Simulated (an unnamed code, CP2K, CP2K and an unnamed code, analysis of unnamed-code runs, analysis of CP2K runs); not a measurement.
# Al5AgS8 (F-43m):V_S (site 1), a ladder of methods on one cell (CP2K and the unnamed code)

Question: at which Fermi levels does V_S (site 1) in Al5AgS8 (F-43m) change its charge, and how much of the answer depends on the basis, the k-points, the functional and the program? The model is a cell of 56 host atoms with 1 S taken out.

Method: CP2K Gaussian and plane waves DFT, PBEsol, SR-DZVP basis, GTH potentials; charged supercells in a uniform background, point-charge correction with alignment at far sites, in CP2K and the unnamed code.

Most raw output is cut from this account.

### 1. Set-up

The cell holds 55 atoms: 20 Al, 4 Ag and 31 S. Cell: a = 10.072 Å, b = 10.072 Å, c = 10.072 Å, α = 90.0°, β = 90.0°, γ = 90.0°. It derives from Al5AgS8 (space group F-43m). Nearest the centre at fractional (0.633, 0.633, 0.633): Al20 at 2.32 Å, Al4 at 2.50 Å, Al12 at 2.50 Å, Al16 at 2.51 Å, S55 at 3.32 Å, S51 at 3.33 Å, S44 at 3.33 Å, S35 at 3.56 Å.

Coordinates:

```xyz
55
Lattice="10.0719 0.0000 0.0000 0.0000 0.0000 -10.0719 0.0000 10.0719 0.0000" Properties=species:S:1:pos:R:3 pbc="T T T"
Al    1.2016    6.2346   -3.8343
Al    1.1991    1.1968   -8.8748
Al    6.2386    1.1979   -3.8391
Al    6.2311    6.2336   -8.8708
Al    3.8422    8.8701   -3.8420
Al    3.8318    3.8371   -8.8730
Al    8.8747    3.8368   -3.8351
Al    8.8735    8.8709   -8.8742
Al    3.8349    6.2393   -1.1958
Al    3.8380    1.2007   -6.2337
Al    8.8710    1.1994   -1.1972
Al    8.8732    6.2353   -6.2336
Al    1.1958    8.8740   -1.2028
Al    1.2008    3.8346   -6.2311
Al    6.2318    3.8374   -1.1990
Al    6.2372    8.8779   -6.2422
Al   -0.0012    5.0342    0.0023
Al    0.0024   -0.0008   -5.0348
Al    5.0343    0.0016   -0.0013
Al    5.0368    5.0357   -5.0353
Ag    2.5221    2.5149   -2.5194
Ag    2.5120    7.5549   -7.5509
Ag    7.5522    7.5506   -2.5191
Ag    7.5569    2.5242   -7.5572
S     3.8887    3.8957   -1.1441
S     3.8934    8.9300   -6.1847
S     8.9258    8.9280   -1.1454
S     8.9291    3.8918   -6.1766
S     1.1428    1.1443   -1.1454
S     1.1437    6.1783   -6.1765
S     6.1781    6.1799   -1.1418
S     6.1809    1.1481   -6.1830
S     1.1462    3.8913   -3.8886
S     1.1438    8.9267   -8.9308
S     6.1849    8.9268   -3.8981
S     6.1751    3.8917   -8.9279
S     3.8963    1.1416   -3.8912
S     3.8884    6.1810   -8.9250
S     8.9298    6.1782   -3.8898
S     8.9282    1.1427   -8.9272
S     3.6940    8.7317   -1.3440
S     3.6934    3.6947   -6.3762
S     8.7277    3.6933   -1.3402
S     8.7317    8.7304   -6.3791
S     1.3405    6.3775   -1.3401
S     1.3443    1.3406   -6.3763
S     6.3767    1.3420   -1.3429
S     1.3443    8.7293   -3.6944
S     1.3397    3.6924   -8.7273
S     6.3774    3.6939   -3.6930
S     6.3785    8.7303   -8.7328
S     3.6955    6.3797   -3.6933
S     3.6930    1.3426   -8.7305
S     8.7318    1.3415   -3.6931
S     8.7293    6.3753   -8.7288
```

Screening for the image-charge correction: ε∞ = 6.84, ε0 = 11.47, computed on the host (DFPT, PBEsol (unnamed code)).

The cell's shortest repeat is 10.1 Å.

The lattice comes from a plane-wave relaxation (unnamed code, PBEsol).

### 2. Is the host at rest in this supercell?

The defect-free supercell is relaxed from atoms displaced by 0.05 Å at random. If the crystal tilts or distorts on its own, that energy would otherwise be counted to the defect.

cell.inp reads:

```
&GLOBAL
  PROJECT cell
  RUN_TYPE GEO_OPT
  PRINT_LEVEL LOW
&END GLOBAL
&FORCE_EVAL
  METHOD QS
  &DFT
    BASIS_SET_FILE_NAME BASIS_MOLOPT
    POTENTIAL_FILE_NAME GTH_POTENTIALS
    &MGRID
      CUTOFF 500
      REL_CUTOFF 45
      NGRIDS 5
    &END MGRID
    &QS
      METHOD GPW
      EPS_DEFAULT 1.0E-10
      EXTRAPOLATION USE_PREV_P
    &END QS
    &SCF
      SCF_GUESS ATOMIC
      EPS_SCF 1.0E-5
      MAX_SCF 150
      ADDED_MOS 16
      CHOLESKY OFF
      EPS_EIGVAL 1.0E-7
      &DIAGONALIZATION ON
        ALGORITHM STANDARD
      &END DIAGONALIZATION
      &MIXING ON
        METHOD BROYDEN_MIXING
        ALPHA 0.4
        BETA 1.5
        NBUFFER 8
      &END MIXING
      &SMEAR ON
        METHOD FERMI_DIRAC
        ELECTRONIC_TEMPERATURE [K] 116.045
      &END SMEAR
    &END SCF
    &XC
      &XC_FUNCTIONAL
        &GGA_X_PBE_SOL
        &END GGA_X_PBE_SOL
        &GGA_C_PBE_SOL
        &END GGA_C_PBE_SOL
      &END XC_FUNCTIONAL
    &END XC
    &PRINT
      &KPOINTS ON
      &END KPOINTS
      &MULLIKEN ON
        &EACH
          QS_SCF 0
          GEO_OPT 0
          CELL_OPT 0
          MD 0
        &END EACH
        ADD_LAST NUMERIC
      &END MULLIKEN
      &MO ON
        ENERGIES T
        OCCUPATION_NUMBERS T
        &EACH
          QS_SCF 0
          GEO_OPT 0
          CELL_OPT 0
          MD 0
        &END EACH
        ADD_LAST NUMERIC
      &END MO
    &END PRINT
  &END DFT
  &SUBSYS
    &CELL
      A 10.0719001295 0.0000000000 0.0000000000
      B 0.0000000000 10.0719001295 0.0000000000
      C 0.0000000000 0.0000000000 10.0719001295
      PERIODIC XYZ
    &END CELL
    &COORD
      Al  1.1452106256 3.8449422228 6.2399133689
      Al  1.2165224350 8.8457739154 1.2253668371
      Al  6.2791947271 3.8509690666 1.1962506840
      Al  6.2720046914 8.8556454583 6.2460074888
[... 46 atom lines left out ...]
      S   6.4049874657 3.6550759016 3.7175809257
      S   6.3368707984 8.7381174076 8.7430100029
      S   3.6905285460 3.6750962913 6.3343328662
      S   3.6770472013 8.7121447158 1.2997675649
      S   8.7310228218 3.6519473791 1.3784357354
      S   8.6988545896 8.7666804207 6.3720886497
    &END COORD
    &KIND Al
      BASIS_SET DZVP-MOLOPT-SR-GTH-q3
      POTENTIAL GTH-PBE-q3
    &END KIND
    &KIND Ag
      BASIS_SET DZVP-MOLOPT-SR-GTH-q11
      POTENTIAL GTH-PBE-q11
    &END KIND
    &KIND S
      BASIS_SET DZVP-MOLOPT-SR-GTH-q6
      POTENTIAL GTH-PBE-q6
    &END KIND
    &PRINT
      &ATOMIC_COORDINATES ON
      &END ATOMIC_COORDINATES
      &CELL ON
      &END CELL
    &END PRINT
  &END SUBSYS
  &PRINT
    &FORCES ON
    &END FORCES
  &END PRINT
&END FORCE_EVAL
&MOTION
  &GEO_OPT
    OPTIMIZER BFGS
    MAX_ITER 80
    MAX_FORCE [eV*angstrom^-1] 0.02
    RMS_FORCE [eV*angstrom^-1] 0.02
    MAX_DR 5.0E-2
    RMS_DR 3.0E-2
  &END GEO_OPT
  &PRINT
    &TRAJECTORY ON
    &END TRAJECTORY
    &CELL ON
    &END CELL
    &FORCES ON
    &END FORCES
    &RESTART OFF
    &END RESTART
    &RESTART_HISTORY OFF
    &END RESTART_HISTORY
  &END PRINT
&END MOTION
```

Launch:

```console
$ OMP_NUM_THREADS=1 mpirun -n 4 cp2k.psmp -i cell.inp -o cell.out
```

It took 2.5 min on 4 MPI ranks of Arm Neoverse V1, shared host; peak memory 2.6 GiB.

After 7 steps the atoms stand at most 0.01 Å from their symmetric sites, so the symmetric structure holds.

### 3. Band edges

Levels are counted from the valence top, which comes from the defect-free supercell, zone centre alone; the energy of the host comes from the defect-free supercell at the defects' own k-points, so that the host's part of the sampling error cancels.

cell.inp reads:

```
&GLOBAL
  PROJECT cell
  RUN_TYPE ENERGY_FORCE
  PRINT_LEVEL LOW
&END GLOBAL
&FORCE_EVAL
  METHOD QS
  &DFT
    BASIS_SET_FILE_NAME BASIS_MOLOPT
    POTENTIAL_FILE_NAME GTH_POTENTIALS
    &MGRID
      CUTOFF 500
      REL_CUTOFF 45
      NGRIDS 5
    &END MGRID
    &QS
      METHOD GPW
      EPS_DEFAULT 1.0E-10
    &END QS
    &SCF
      SCF_GUESS ATOMIC
      EPS_SCF 1.0E-6
      MAX_SCF 150
      ADDED_MOS 16
      CHOLESKY OFF
      EPS_EIGVAL 1.0E-7
      &DIAGONALIZATION ON
        ALGORITHM STANDARD
      &END DIAGONALIZATION
      &MIXING ON
        METHOD BROYDEN_MIXING
        ALPHA 0.4
        BETA 1.5
        NBUFFER 8
      &END MIXING
      &SMEAR ON
        METHOD FERMI_DIRAC
        ELECTRONIC_TEMPERATURE [K] 116.045
      &END SMEAR
    &END SCF
    &XC
      &XC_FUNCTIONAL
        &GGA_X_PBE_SOL
        &END GGA_X_PBE_SOL
        &GGA_C_PBE_SOL
        &END GGA_C_PBE_SOL
      &END XC_FUNCTIONAL
    &END XC
    &PRINT
      &KPOINTS ON
      &END KPOINTS
      &MULLIKEN ON
        &EACH
          QS_SCF 0
          GEO_OPT 0
          CELL_OPT 0
          MD 0
        &END EACH
        ADD_LAST NUMERIC
      &END MULLIKEN
      &MO ON
        ENERGIES T
        OCCUPATION_NUMBERS T
        &EACH
          QS_SCF 0
          GEO_OPT 0
          CELL_OPT 0
          MD 0
        &END EACH
        ADD_LAST NUMERIC
      &END MO
      &E_DENSITY_CUBE ON
        STRIDE 2 2 2
        &EACH
          QS_SCF 0
          GEO_OPT 0
          CELL_OPT 0
          MD 0
        &END EACH
        ADD_LAST NUMERIC
      &END E_DENSITY_CUBE
      &V_HARTREE_CUBE ON
        STRIDE 2 2 2
        &EACH
          QS_SCF 0
          GEO_OPT 0
          CELL_OPT 0
          MD 0
        &END EACH
        ADD_LAST NUMERIC
      &END V_HARTREE_CUBE
    &END PRINT
  &END DFT
  &SUBSYS
    &CELL
      A 10.0719001295 0.0000000000 0.0000000000
      B 0.0000000000 10.0719001295 0.0000000000
      C 0.0000000000 0.0000000000 10.0719001295
      PERIODIC XYZ
    &END CELL
    &COORD
      Al  1.2016335446 3.8343038839 6.2345876874
      Al  1.1990715446 8.8748188839 1.1968356874
      Al  6.2386375446 3.8391108839 1.1978566874
      Al  6.2310595446 8.8707848839 6.2336196874
[... 46 atom lines left out ...]
      S   6.3774495446 3.6929578839 3.6938986874
      S   6.3784785446 8.7328158839 8.7302526874
      S   3.6955385446 3.6932948839 6.3797396874
      S   3.6929575446 8.7304538839 1.3426136874
      S   8.7317645446 3.6931488839 1.3414836874
      S   8.7293025446 8.7287508839 6.3752506874
    &END COORD
    &KIND Al
      BASIS_SET DZVP-MOLOPT-SR-GTH-q3
      POTENTIAL GTH-PBE-q3
    &END KIND
    &KIND Ag
      BASIS_SET DZVP-MOLOPT-SR-GTH-q11
      POTENTIAL GTH-PBE-q11
    &END KIND
    &KIND S
      BASIS_SET DZVP-MOLOPT-SR-GTH-q6
      POTENTIAL GTH-PBE-q6
    &END KIND
    &PRINT
      &ATOMIC_COORDINATES ON
      &END ATOMIC_COORDINATES
      &CELL ON
      &END CELL
    &END PRINT
  &END SUBSYS
  &PRINT
    &FORCES ON
    &END FORCES
  &END PRINT
&END FORCE_EVAL
```

Launch:

```console
$ OMP_NUM_THREADS=1 cp2k.psmp -i cell.inp -o cell.out
```

Run time: 2 min. Hardware: 1 thread; peak memory 1.8 GiB.

The gap at this level is 1.46 eV.

Test of the sampling: at the zone centre alone the host's energy lies 24 meV an atom above its value on a shifted 2×2×2 mesh, both taken in plane waves, a warning that formation energies at this sampling may be off by tenths of an eV.

### 4. Relaxing each charge state

Each state starts from the atoms near the defect displaced at random, so that no symmetry of the ideal site is imposed. An odd electron count needs spin polarisation, and the total moment is held fixed to keep the state apart from its neighbours in spin. Charge +1 is shown in full.

defect.inp reads:

```
&GLOBAL
  PROJECT defect
  RUN_TYPE GEO_OPT
  PRINT_LEVEL LOW
&END GLOBAL
&FORCE_EVAL
  METHOD QS
  &DFT
    BASIS_SET_FILE_NAME BASIS_MOLOPT
    POTENTIAL_FILE_NAME GTH_POTENTIALS
    UKS T
    MULTIPLICITY 2
    CHARGE 1
    &MGRID
      CUTOFF 500
      REL_CUTOFF 45
      NGRIDS 5
    &END MGRID
    &QS
      METHOD GPW
      EPS_DEFAULT 1.0E-10
      EXTRAPOLATION USE_PREV_P
    &END QS
    &SCF
      SCF_GUESS ATOMIC
      EPS_SCF 1.0E-5
      MAX_SCF 150
      ADDED_MOS 16 16
      CHOLESKY OFF
      EPS_EIGVAL 1.0E-7
      &DIAGONALIZATION ON
        ALGORITHM STANDARD
      &END DIAGONALIZATION
      &MIXING ON
        METHOD BROYDEN_MIXING
        ALPHA 0.2
        BETA 1.5
        NBUFFER 8
      &END MIXING
      &SMEAR ON
        METHOD FERMI_DIRAC
        ELECTRONIC_TEMPERATURE [K] 116.045
        FIXED_MAGNETIC_MOMENT 1
      &END SMEAR
    &END SCF
    &XC
      &XC_FUNCTIONAL
        &GGA_X_PBE_SOL
        &END GGA_X_PBE_SOL
        &GGA_C_PBE_SOL
        &END GGA_C_PBE_SOL
      &END XC_FUNCTIONAL
    &END XC
    &PRINT
      &KPOINTS ON
      &END KPOINTS
      &MULLIKEN ON
        &EACH
          QS_SCF 0
          GEO_OPT 0
          CELL_OPT 0
          MD 0
        &END EACH
        ADD_LAST NUMERIC
      &END MULLIKEN
      &MO ON
        ENERGIES T
        OCCUPATION_NUMBERS T
        &EACH
          QS_SCF 0
          GEO_OPT 0
          CELL_OPT 0
          MD 0
        &END EACH
        ADD_LAST NUMERIC
      &END MO
      &E_DENSITY_CUBE ON
        STRIDE 2 2 2
        &EACH
          QS_SCF 0
          GEO_OPT 0
          CELL_OPT 0
          MD 0
        &END EACH
        ADD_LAST NUMERIC
      &END E_DENSITY_CUBE
      &V_HARTREE_CUBE ON
        STRIDE 2 2 2
        &EACH
          QS_SCF 0
          GEO_OPT 0
          CELL_OPT 0
          MD 0
        &END EACH
        ADD_LAST NUMERIC
      &END V_HARTREE_CUBE
    &END PRINT
  &END DFT
  &SUBSYS
    &CELL
      A 10.0719001295 0.0000000000 0.0000000000
      B 0.0000000000 10.0719001295 0.0000000000
      C 0.0000000000 0.0000000000 10.0719001295
      PERIODIC XYZ
    &END CELL
    &COORD
      Al  1.2016335446 3.8343038839 6.2345876874
      Al  1.1990715446 8.8748188839 1.1968356874
      Al  6.2386375446 3.8391108839 1.1978566874
      Al  6.2219366559 8.9195872943 6.2963500440
      Al  3.8172420515 3.8678620393 8.9415350326
      Al  3.8572091988 8.9488678040 3.8346745647
      Al  8.9210473232 3.8829236305 3.7924085813
      Al  8.8204720004 8.8162651548 8.8558428514
      Al  3.8349115446 1.1957638839 6.2393086874
      Al  3.8379555446 6.2336548839 1.2006706874
      Al  8.8709855446 1.1971988839 1.1993866874
      Al  8.9124822525 6.1743396108 6.1986844715
      Al  1.1957805446 1.2028238839 8.8740496874
      Al  1.2007945446 6.2311398839 3.8345556874
      Al  6.2318195446 1.1989758839 3.8373696874
      Al  6.2426612396 6.3204556035 8.8620304611
      Al  -0.0011774554 -0.0022661161 5.0341866874
      Al  0.0024405446 5.0348488839 -0.0007703126
      Al  5.0342885446 0.0013268839 0.0016306874
      Al  5.1016364254 5.0528250938 4.9922345390
      Ag  2.5221355446 2.5193838839 2.5149416874
      Ag  2.5512510255 7.5051566993 7.5023010943
      Ag  7.6097808030 2.5221356780 7.6060276369
      Ag  7.6161566360 7.5598530061 2.5778582759
      S   3.8886795446 1.1441118839 3.8956746874
      S   3.8195149541 6.1990582195 8.9570043063
      S   8.9257605446 1.1453898839 8.9279866874
      S   8.9485795075 6.2094903690 3.9620461183
      S   1.1427585446 1.1453958839 1.1443416874
      S   1.1436595446 6.1764918839 6.1782956874
      S   6.1781475446 1.1417698839 6.1799426874
      S   6.1809185446 6.1830448839 1.1480726874
      S   1.1461735446 3.8886238839 3.8912936874
      S   1.1438205446 8.9308278839 8.9267266874
      S   6.2199980807 3.9526239085 8.9736733694
      S   6.1625294751 8.8814862304 3.8277497068
      S   3.8962975446 3.8912188839 1.1416266874
      S   3.9436904446 8.8717075442 6.2034521823
      S   8.9073081288 3.8326676620 6.2294221192
      S   8.9281565446 8.9271758839 1.1426866874
      S   3.6940345446 1.3440028839 8.7317476874
      S   3.6331273182 6.4099855261 3.7349824251
      S   8.7276575446 1.3401648839 3.6933006874
      S   8.7836722132 6.3183231576 8.7270399871
      S   1.3404785446 1.3401168839 6.3775036874
      S   1.3442985446 6.3763158839 1.3405516874
      S   6.3767205446 1.3429218839 1.3420156874
      S   1.3443015446 3.6944388839 8.7292856874
      S   1.3397255446 8.7272558839 3.6924096874
      S   6.4553412965 3.7040208519 3.7084068134
      S   6.4432804721 8.7731824532 8.7541535300
      S   3.6537954243 3.7156960737 6.3152749792
      S   3.6929575446 8.7304538839 1.3426136874
      S   8.7317645446 3.6931488839 1.3414836874
      S   8.7073759678 8.7562607055 6.3034006009
    &END COORD
    &KIND Al
      BASIS_SET DZVP-MOLOPT-SR-GTH-q3
      POTENTIAL GTH-PBE-q3
    &END KIND
    &KIND Ag
      BASIS_SET DZVP-MOLOPT-SR-GTH-q11
      POTENTIAL GTH-PBE-q11
    &END KIND
    &KIND S
      BASIS_SET DZVP-MOLOPT-SR-GTH-q6
      POTENTIAL GTH-PBE-q6
    &END KIND
    &PRINT
      &ATOMIC_COORDINATES ON
      &END ATOMIC_COORDINATES
      &CELL ON
      &END CELL
    &END PRINT
  &END SUBSYS
  &PRINT
    &FORCES ON
    &END FORCES
  &END PRINT
&END FORCE_EVAL
&MOTION
  &GEO_OPT
    OPTIMIZER BFGS
    MAX_ITER 80
    MAX_FORCE [eV*angstrom^-1] 0.03
    RMS_FORCE [eV*angstrom^-1] 0.03
    MAX_DR 5.0E-2
    RMS_DR 3.0E-2
  &END GEO_OPT
  &PRINT
    &TRAJECTORY ON
    &END TRAJECTORY
    &CELL ON
    &END CELL
    &FORCES ON
    &END FORCES
    &RESTART OFF
    &END RESTART
    &RESTART_HISTORY OFF
    &END RESTART_HISTORY
  &END PRINT
&END MOTION
```

Launch:

```console
$ OMP_NUM_THREADS=1 cp2k.psmp -i defect.inp -o defect.out
```

The job ended after 29 min (1 thread; peak memory 2.8 GiB).

The trajectory file begins after the first move, so step 0 below is not the start; the moves count from the displaced start. The last entry is the final structure solved once more.

Relaxation path:

```csv
step,energy less that of the first step (eV)
0,0.0000
1,-0.2084
2,-0.2638
3,-0.3120
4,-0.3213
5,-0.3259
6,-0.3241
```

The atoms that moved most (Å):

```csv
atom,dx,dy,dz,length
Al16,0.016,-0.051,0.259,0.264
Al12,0.209,0.079,0.066,0.233
Al4,0.046,0.203,-0.036,0.212
Al20,-0.133,-0.086,-0.024,0.160
S31,0.001,0.156,-0.007,0.156
S30,0.152,-0.008,-0.006,0.152
S32,-0.004,-0.005,0.148,0.148
Ag22,0.014,0.100,0.094,0.138
```

Neighbours of the ideal centre at the end:

```csv
atom,distance (Å)
Al20,2.442
Al16,2.747
Al4,2.749
Al12,2.750
S55,3.260
S44,3.261
S51,3.264
S35,3.511
S38,3.515
S28,3.519
S26,3.521
S36,3.523
S39,3.528
```

Energies on the run's own zero. States near gap, by row:

```csv
spin,k,band,energy (eV),filled by count
up,0,141,4.772,1
up,0,142,4.909,1
up,0,143,5.081,1
up,0,144,5.082,1
up,0,145,5.294,1
up,0,146,6.674,0
up,0,147,6.878,0
up,0,148,6.88,0
up,0,149,7.128,0
down,0,140,4.722,1
down,0,141,4.774,1
down,0,142,4.977,1
down,0,143,5.087,1
down,0,144,5.088,1
down,0,145,5.967,0
down,0,146,6.692,0
down,0,147,6.915,0
down,0,148,6.917,0
```

The states that were run, at the zone centre alone, on 1 thread of Arm Neoverse V1, shared host:

```csv
charge,moment (μB),outcome,structures computed,largest displacement of a host atom from its site (Å),lowest empty less highest filled level (eV),time
0,0,converged,8,0.44,1.70,11 min
+2,0,converged,13,1.60,1.15,20 min
+1,1,converged,7,0.27,0.67,29 min
−1,1,converged,8,0.36,0.21,30 min
```

Against the host's sites the lattice moves most at charge +2 (1.60 Å); the smallest move among the states is 0.27 Å.

### 5. Corrections and levels

A charged cell interacts with its images and the background. The point-charge term, screened by the static dielectric constant, takes that out, and the potential far from the defect is aligned with the host's. Chemical potentials: Ag (fcc), Al (fcc) and S (S12 rings, Pnnm; not the stable S8 form), run alike.

By state, in eV; the first energy still holds the atoms taken out or put in:

```csv
charge,moment (μB),"energy over the host, electrons at the valence top",point-charge term,potential shift at far sites,its spread,correction
−1,1,281.668,0.177,-0.066,0.081,0.243
0,0,280.164,0.000,-,-,0.000
+1,1,279.923,0.177,-0.192,0.021,-0.015
+2,0,278.836,0.707,-0.327,0.177,0.053
```

Potentials at atomic sites for charge −1, some of the atoms; distances and the model charge refer to the site on which the defect was built:

```csv
atom,distance from that site (Å),potential less the host's (eV),point-charge model (eV)
Al20,1.976,1.355,0.291
S55,3.258,-0.389,0.058
S36,3.541,-0.248,0.031
S50,3.807,0.084,0.011
Al6,4.352,-0.060,-0.025
S31,4.942,-0.276,-0.012
Al10,5.555,-0.165,-0.045
S37,5.960,-0.120,-0.065
S34,6.025,-0.238,-0.067
S54,6.166,-0.163,-0.066
S46,7.077,-0.062,-0.073
```

Over the charge states the far sites scatter by a standard deviation of up to 0.18 eV about the model, a measure of how poorly the alignment is known.

Chemical potentials of the elements' reference phases in the same program. Formation energies (elemental references), with the Fermi level at the valence top and at the conduction bottom (gap 1.46 eV):

```csv
charge,at valence top (eV),at conduction bottom (eV),correction included (eV)
+2,1.89,4.81,0.05
+1,2.90,4.37,-0.02
0,3.16,3.16,0.00
−1,4.91,3.44,0.24
```

| Fermi level (eV) | lowest formation energy (eV) |
| --- | --- |
| 0.00 | 1.89 |
| 0.13 | 2.15 |
| 0.27 | 2.42 |
| 0.40 | 2.68 |
| 0.53 | 2.95 |
| 0.66 | 3.16 |
| 0.80 | 3.16 |
| 0.93 | 3.16 |
| 1.06 | 3.16 |
| 1.20 | 3.16 |
| 1.33 | 3.16 |
| 1.46 | 3.16 |

So at this level: (+2/+1) at 1.02 eV (1.09 without the correction), (+1/0) at 0.26 eV (0.24 without the correction) and (0/−1) at 1.75 eV (1.50 without the correction), in a gap of 1.46 eV. (0/−1) lies outside the gap, so the charge beyond is not the lowest at any Fermi level in the gap, within the error of the correction. Charge +1 is not the lowest at any Fermi level, so the levels next to it are not crossed: the charge changes at (+2/0), 0.64 eV. At charge −1, 13 % of the majority spin lies within 4 Å of the centre, against 20 % for an even spread, which points to a carrier spread as in a band; the levels next to it are then no levels of a bound state. At the zone centre alone a defect band is sampled at one point, which in cells of this size can move these levels by tenths of an eV or more.

[end of part 1 of 2]

[Logs are printed without paths, hosts, clocks, repeated set-up lines and the standing remarks that a program may print on its own settings, such as how far it seeks lower states.]

[Hosts, paths, dates, database ids (printed as entryN), source tags and the programs' standing remarks are cut or masked in the printed files.]

[For some hosts the program warned that the k-mesh of the response run may be too coarse for force constants and the static dielectric constant; such warnings are not shown here.]

[Charge tables in the logs are Mulliken or Hirshfeld populations, whose sizes and signs can differ; where basis functions stand at a vacancy, SIESTA counts their charge against the missing atom's valence.]

[In relaxation paths of CP2K, step 0 can be the structure after the first move, since the trajectory file begins there, and the last row can be the final structure solved once more.]
